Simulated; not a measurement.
# Random alloy of the zinc-blende GaAs-InAs line, x = 0.25 (64 atoms), relaxed: mesh and functional compared

Which bonds does the relaxation leave, and how do the Kohn-Sham gap, forces and pressure change with k-mesh and functional?

Calculated with an electronic-structure code: Kohn-Sham DFT, PBE, PAW (set soft_2), plane waves; cutoff 420 eV, Γ point, fermi-dirac smearing of 0.025 eV.

**The cell**

The cell holds 64 atoms: 24 Ga, 32 As and 8 In. Its edges and angles: a = 11.720 Å, b = 11.720 Å, c = 11.720 Å, α = 90.0°, β = 90.0°, γ = 90.0°. It derives from GaAs (zinc-blende GaAs-InAs) and InAs, repeated 2×2×2. Zinc-blende GaAs-InAs: 64 atoms, 8 of 32 Ga sites given to In at random, cell and internal coordinates interpolated linearly between the end members (Vegard's rule); not relaxed, displaced by a Gaussian of 0.02 Å. Lattice constants are starting values near those of PBE.

Cell and atoms were relaxed with PBE. The walk converged after 7 steps by the program's count, with a largest force component of 0.0218 eV/Å; it began at an r.m.s. force component of 0.48 eV/Å. The edges went from 11.720, 11.720, 11.720 to 11.843, 11.785, 11.756 Å, and the volume from 25.154 to 25.634 Å³ an atom (+1.9 %).

The input of the reference single point:

```yaml
crystal:
  lattice:
    - [11.84246, -0.03448, 0.02469]
    - [-0.03448, 11.78434, 0.06529]
    - [0.02469, 0.06529, 11.75621]
  atoms:
    - { symbol: Ga, position: [0.00517, 0.996, 0.99964] }
    - { symbol: As, position: [0.12484, 0.12294, 0.12439] }
    - { symbol: Ga, position: [0.00765, 0.24973, 0.24764] }
    - { symbol: As, position: [0.13245, 0.36876, 0.36938] }
    [... 58 atom lines left out ...]
    - { symbol: In, position: [0.74907, 0.75037, 0.50129] }
    - { symbol: As, position: [0.8843, 0.87813, 0.62899] }
kpoints:
  mp_grid: { grid: [1, 1, 1] }
hamiltonian:
  xc: pbe
scf:
  occupations: { method: fermi_dirac, width: 0.025 }
output:
  forces: true
  stress: true
  populations: true
  dos:
    method: { smearing: { sigma: 0.08 } }
    de: 0.05
    projected: { site_lists: { As: [As], Ga: [Ga], In: [In] } }
  eigenvalues: true
  write_density: true
  write_potential: true
  volumetric_format: npy
```

**Bonds after relaxation**

Bonds by pair of elements; cutoffs follow the first minimum of g(r), held within bounds set by covalent radii, and pairs that aren't listed don't count as bonded:

```
pair A-B  cutoff (Å)  bonds  mean length (Å)  spread (Å)  shortest (Å)  B about A  A about B
   As-Ga        2.93     96             2.52       0.014          2.48          3          4
   As-In        3.08     32             2.66       0.009          2.65          1          4
```

How many atoms have how many bonded neighbours:

| element | mean | 4 |
| --- | --- | --- |
| As | 4 | 32 |
| Ga | 4 | 24 |
| In | 4 | 8 |

**Levels of theory**

Single points at the relaxed geometry:

```
functional  k-mesh  Kohn-Sham gap (eV)  pressure (GPa)  r.m.s. force component (eV/Å)  SCF cycles     time
       PBE   1×1×1             0.112 †            0.00                          0.010           8     45 s
       PBE   2×2×2               0.141           -1.08                          0.065           9  9.5 min
     HSE06   1×1×1               0.467           -3.32                          0.092          37   21 min
    r2SCAN   1×1×1             0.079 †           -3.38                          0.067          10  1.7 min
    PBEsol   1×1×1             0.112 †           -2.63                          0.012           9     42 s
```

The gap is that between the highest filled and lowest empty Kohn-Sham level on the run's k-points; † or a dash marks runs with no clear gap, where levels at the Fermi energy are far from full or empty or nearly touch. Cutoffs: 420 eV for PBE, HSE06 and PBEsol; 500 eV for r2SCAN. Times come from shared hosts and are rough.

**Findings**

HSE06 gives a gap of 0.47 eV where PBE on the same mesh shows no clear gap. Against the reference the pressure changes with HSE06 by -3.3 GPa, r2SCAN by -3.4 GPa and PBEsol by -2.6 GPa; a negative change means a smaller volume than PBE would take. The denser mesh moves the energy by -80.1 meV/atom and the pressure by -1.08 GPa, so the reference mesh, on which the relaxation ran, isn't converged. On it the r.m.s. force component is 0.065 eV/Å against 0.010, so the geometry is at rest on the reference mesh alone.

Limits: All single points share the geometry relaxed with PBE. One random arrangement of the atoms on their sites. In some runs the program notes that it cut back its work space to fit the memory limit, the gap was narrow in the semilocal warm-up, the exchange threshold is loose for the stress and the SCF threshold is loose for the stress.

Measured cost of this study's runs, whether or not they are used above (InGa3As4, 64 atoms), all on 4 threads of Arm Neoverse V1, shared host:

| run | level | k-mesh | cutoff | wall time |
| --- | --- | --- | --- | --- |
| SCF | PBE | 1×1×1 | 420 eV | 32 s |
| cell relaxation | PBE | 1×1×1 | 420 eV | 4.2 min |
| SCF and DOS | PBE | 1×1×1 | 420 eV | 45 s |
| SCF and DOS | PBE | 2×2×2 | 420 eV | 9.5 min |
| SCF and DOS | HSE06 | 1×1×1 | 420 eV | 21 min |
| SCF and DOS | r2SCAN | 1×1×1 | 500 eV | 1.7 min |
| SCF and DOS | PBEsol | 1×1×1 | 420 eV | 42 s |

[Logs are printed without paths, hosts, clocks, repeated set-up lines and the standing remarks that a program may print on its own settings, such as how far it seeks lower states.]

[Hosts, paths, dates, database ids (printed as entryN), source tags and the programs' standing remarks are cut or masked in the printed files.]
